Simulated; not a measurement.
# Capacitance and transferred charge of a 5.5 Å vacuum gap between two Au(110) faces

## Why the distance is in doubt

I want to check a full calculation of two gold faces under bias: does the charge it moves across the gap make sense? The same number matters for a tunnelling tip or a nanogap electrode, where it fixes the field and the charge on the surfaces. The plate formula needs a distance, and at a few ångströms it is not obvious which one. The nuclei are 5.5 Å apart, but the charge that screens the field sits in the electron cloud outside them.

## From Poisson's equation to the electrical gap

I average over planes parallel to the faces and let $\delta\rho(z)$ be the change of charge density when the voltage is applied. The nuclei stay fixed, so only electrons respond. The change of field $F$ obeys

$$\varepsilon_0\frac{dF}{dz}=\delta\rho(z).$$

Between points $z_1$ and $z_2$ deep in the two metals, where $F=0$, integration by parts gives the potential drop:

$$U=\int_{z_1}^{z_2}F\,dz=\big[zF\big]_{z_1}^{z_2}-\int_{z_1}^{z_2}z\frac{dF}{dz}\,dz=-\frac{1}{\varepsilon_0}\int_{z_1}^{z_2}z\,\delta\rho\,dz .$$

So far this is exact electrostatics. Now I assume that each face responds as it would alone, with the same profile $s$ for either sign of charge. Measured outwards from the outermost nuclei, $\int s\,dz=1$ and $\int z\,s\,dz=z_0$, the image plane. With the positive face at $z=0$ and the negative one at $z=g$,

$$\delta\rho(z)=\sigma\,[s(z)-s(g-z)],$$

$$U=\frac{\sigma}{\varepsilon_0}\,[(g-z_0)-z_0],\qquad \frac{C}{A}=\frac{\sigma}{U}=\frac{\varepsilon_0}{g-2z_0}.$$

An ideal electrode at $g_e$ would have no spill-out of its own, and the distance would be $g_e-z_0$.

The equal profiles are a mild assumption. The image plane moves outwards on the negative face and inwards on the positive one, but only the sum of the two positions enters, and there the shifts cancel in first order.

## The image plane from a slab

A slab in a uniform field $F_0$ supplies $z_0$. The field is $F_0$ outside and zero inside, so Gauss's law puts $\pm\varepsilon_0F_0$ on the faces. Their centroids lie at $t+z_0$ and $-z_0$, and the dipole per area is

$$\int z\,\delta\rho\,dz=\varepsilon_0F_0\,[(t+z_0)-(-z_0)]=\varepsilon_0F_0(t+2z_0).$$

For a cell of area $A_s$ the dipole per unit field is therefore $\alpha=\varepsilon_0A_s\ell$, with $\ell=t+2z_0$.

| quantity | symbol | value | unit | origin |
| --- | --- | --- | --- | --- |
| gap between the outermost atomic planes | $g$ | 5.500 | Å | computed [1] |
| area of the junction's cell | $A$ | 11.76 | Å² | computed [1] |
| drop of the electrostatic potential across the junction at an applied bias of 0.8 V | $U$ | 0.7884 | V | computed [1] |
| dipole of a cell of a Au(110) slab per unit field | $\alpha$ | 0.6423 | e Å²/V | computed [2] |
| area of that cell | $A_s$ | 11.77 | Å² | computed [2] |
| distance between that slab's outer atomic planes | $t$ | 7.212 | Å | computed [2] |
| computed tunnel current through one cell at that bias | $I$ | 1.02×10⁻⁶ | A | computed [1] |

[1] Computed: unnamed code, plane-wave DFT, PBE, PAW files; density and current solved under bias between two reservoirs (Landauer), atoms at typed places.

[2] Computed: unnamed code, plane-wave DFT, PBE, built-in PAW; screening of a field by a metal slab.

Constants: $\varepsilon_0$ = 8.8542×10⁻¹² F/m; $e$ = 1.6022×10⁻¹⁹ C.

The distances $g$ and $t$ and the two cell areas were set when the models were built; they are inputs to the calculations, not results. The atoms were not relaxed in either model. In units that suit the slab data, the vacuum permittivity is

$$\tilde\varepsilon_0=\frac{8.8542\times10^{-12}}{1.6022\times10^{-19}}\times10^{-10}=0.005526\ \frac{e}{\text{V Å}}.$$

The two sheets of charge on the slab are then separated by

$$\ell=\frac{\alpha}{\tilde\varepsilon_0A_s}=\frac{0.6423}{0.005526\times11.77}=9.875\ \text{Å},$$

which puts the image plane at

$$z_0=\frac{\ell-t}{2}=\frac{9.875-7.212}{2}=1.33\ \text{Å}.$$

## The junction

The electrical gap is little more than half the distance between the nuclei:

$$d_e=g-2z_0=5.500-2\times1.33=2.84\ \text{Å}.$$

With $1\ \text{F/m}^2=100\ \text{µF/cm}^2$,

$$\frac{C}{A}=\frac{8.8542\times10^{-12}}{2.84\times10^{-10}}\times100=3.12\ \text{µF/cm}^2.$$

The distance between nuclei would have given

$$\frac{C_0}{A}=\frac{8.8542\times10^{-12}}{5.500\times10^{-10}}\times100=1.61\ \text{µF/cm}^2.$$

For the charge I use the electrostatic drop, since that is the $U$ of the derivation. The number of electrons moved per cell is

$$N=\frac{(C/A)\,A\,U}{e}=\frac{3.12\times10^{-2}\times11.76\times10^{-20}\times0.7884}{1.6022\times10^{-19}}=0.0181,$$

and the field between the sheets is

$$F=\frac{U}{d_e}=\frac{0.7884}{2.84}\times10=2.78\ \text{V/nm}.$$

The gap also leaks. The computed current would carry the stored charge across in

$$\tau=\frac{Ne}{I}=\frac{0.0181\times1.6022\times10^{-19}}{1.02\times10^{-6}}=2.8\times10^{-15}\ \text{s}=2.8\ \text{fs}.$$

Only the reservoirs keep the charge in place. Cut off from them, the junction would discharge on this time scale, so it is no storage capacitor.

| step | symbol | value | unit |
| --- | --- | --- | --- |
| vacuum permittivity in e/(V Å) | $\tilde\varepsilon_0$ | 0.005526 | e/(V Å) |
| distance between the slab's two sheets of screening charge | $\ell$ | 9.875 | Å |
| image plane outside the top atoms | $z_0$ | 1.33 | Å |
| electrical gap | $d_e$ | 2.84 | Å |
| capacitance per area | $C/A$ | 3.12 | µF/cm² |
| classical value from the nuclei's distance | $C_0/A$ | 1.61 | µF/cm² |
| electrons moved per cell | $N$ | 0.0181 | e |
| field in the gap | $F$ | 2.78 | V/nm |
| time in which that current carries the stored charge across | $\tau$ | 2.8 | fs |

## Against the calculation under bias

The reference is a self-consistent PBE calculation of the junction between two reservoirs. It counts the electrons moved from one side to the other and divides by the potential drop.

| quantity | by hand | reference | unit | hand value less reference |
| --- | --- | --- | --- | --- |
| capacitance per area; reference: electrons moved from one electrode's side to the other under self-consistent bias, over the drop | 3.12 | 2.88 (a) | µF/cm² | +0.24 (+8.3 %) |
| electrons moved per cell | 0.0181 | 0.0167 (a) | e | +0.0014 (+8.4 %) |
| classical plate formula, for contrast | 1.61 | 2.88 (a) | µF/cm² | −1.27 (−44 %) |

(a) Full calculation, as in [1].

My capacitance is about 8 % too high, while the classical formula is 44 % too low. The row for the charge is the same test, multiplied by area and voltage.

The first suspect is the count. With the dividing plane at mid-gap, let $x=\int_{g/2}^{\infty}s\,dz$ be the part of each screening charge that reaches past it. The charge counted on the positive side is

$$\int_{-\infty}^{g/2}\delta\rho\,dz=\sigma\,[(1-x)-x]=\sigma(1-2x).$$

If both faces keep the profile $s$, overlap therefore lowers the reference, which fits the sign of the miss. To explain all of it, $x$ must be about 0.04. The plane lies some 1.4 Å beyond the centroid, and a screening charge of similar width could leave a few per cent there. I have not integrated the slab's own profile to find $x$, so overlap is a candidate, not an established cause. By Gauss's law the counted charge is also $\varepsilon_0$ times the field at the plane. Whatever the cause, the mid-gap field in the reference is therefore lower than my 2.78 V/nm by the same fraction as the charge.

The leak is too weak to compete. The current divided by the drop is about $1.3\times10^{-6}$ S per cell, roughly two hundredths of the conductance quantum $2e^2/h$. The electrostatic drop of 0.7884 V is about 1.5 % smaller than the applied 0.8 V, as expected when some electrons cross, and dividing by the drop already allows for this.

The slab dipole needs care too. Because $d_e=g+t-\ell$ is a small difference, an error in $\alpha$ is magnified by $\ell/d_e$: 1 % in $\alpha$ changes the capacitance by about 3.5 %. The slab calculation shows, however, that only about 0.2 % of the applied field is left in the middle of the slab, and that the centroid of the screening charge lies within about 0.01 Å of the $z_0$ used here. Incomplete screening in the slab therefore changes the capacitance by less than 1 %, too little to explain the miss. Other errors in $\alpha$ are not covered by this check, and a value too large by only 8.3 / 3.5 = 2.4 % would produce the whole miss. I cannot exclude that: the junction has a coarser k mesh than the slab, and no repeat with a denser mesh or a thicker slab is included here. Both calculations also warn that the exchange-correlation potential is rough where the density is thin. The outer part of the screening charge lies there, so the warning concerns $z_0$, the tail $x$ and the reference count alike.

## What this says about gold

The gap holds about 3 µF/cm², and a drop near 0.8 V moves roughly one electron for every 55 to 60 surface cells. So the charge in the full calculation does make sense: the response of a single gold face, taken from the slab, reproduces it to about 8 %. This is agreement between two PBE calculations, not a test against measured gold. In both, gold screens from well outside its last nuclei. The cause of the remaining 8 % is open. Overlap of the two screening clouds would have the right sign, but so would a slab dipole that is slightly too large, and I have not separated the two.

A wider gap should make the formula better, since any overlap dies out and an error in $z_0$ matters less. A narrower one should make it worse: the formula diverges at $g=2z_0$, about 2.7 Å, where two separate faces are no longer a sensible picture. Other gaps are left out here, so neither expectation is tested.

The cell used here is that of the unreconstructed face, with its atoms unrelaxed. Relaxation would shift the top atoms, from which $g$ and $z_0$ are measured. Clean Au(110) normally loses every second surface row. Measured from the remaining top rows, the screening charge should then lie further in, and the capacitance at the same $g$ should be lower.

Measured cost of this study's runs, whether or not they are used above (PBE, Au, cutoff 420 eV), on shared hosts:

| run | atoms | k-mesh | hardware | runs | wall time |
| --- | --- | --- | --- | --- | --- |
| SCF | 6 | 12×18×1 | 4 threads of Intel Xeon Platinum 8488C (Sapphire Rapids) | 8 | 29 to 32 s each |
| SCF and current under bias | 34 | 7×5×1 | 4 threads of Arm Neoverse V2 | 1 | 18 min |
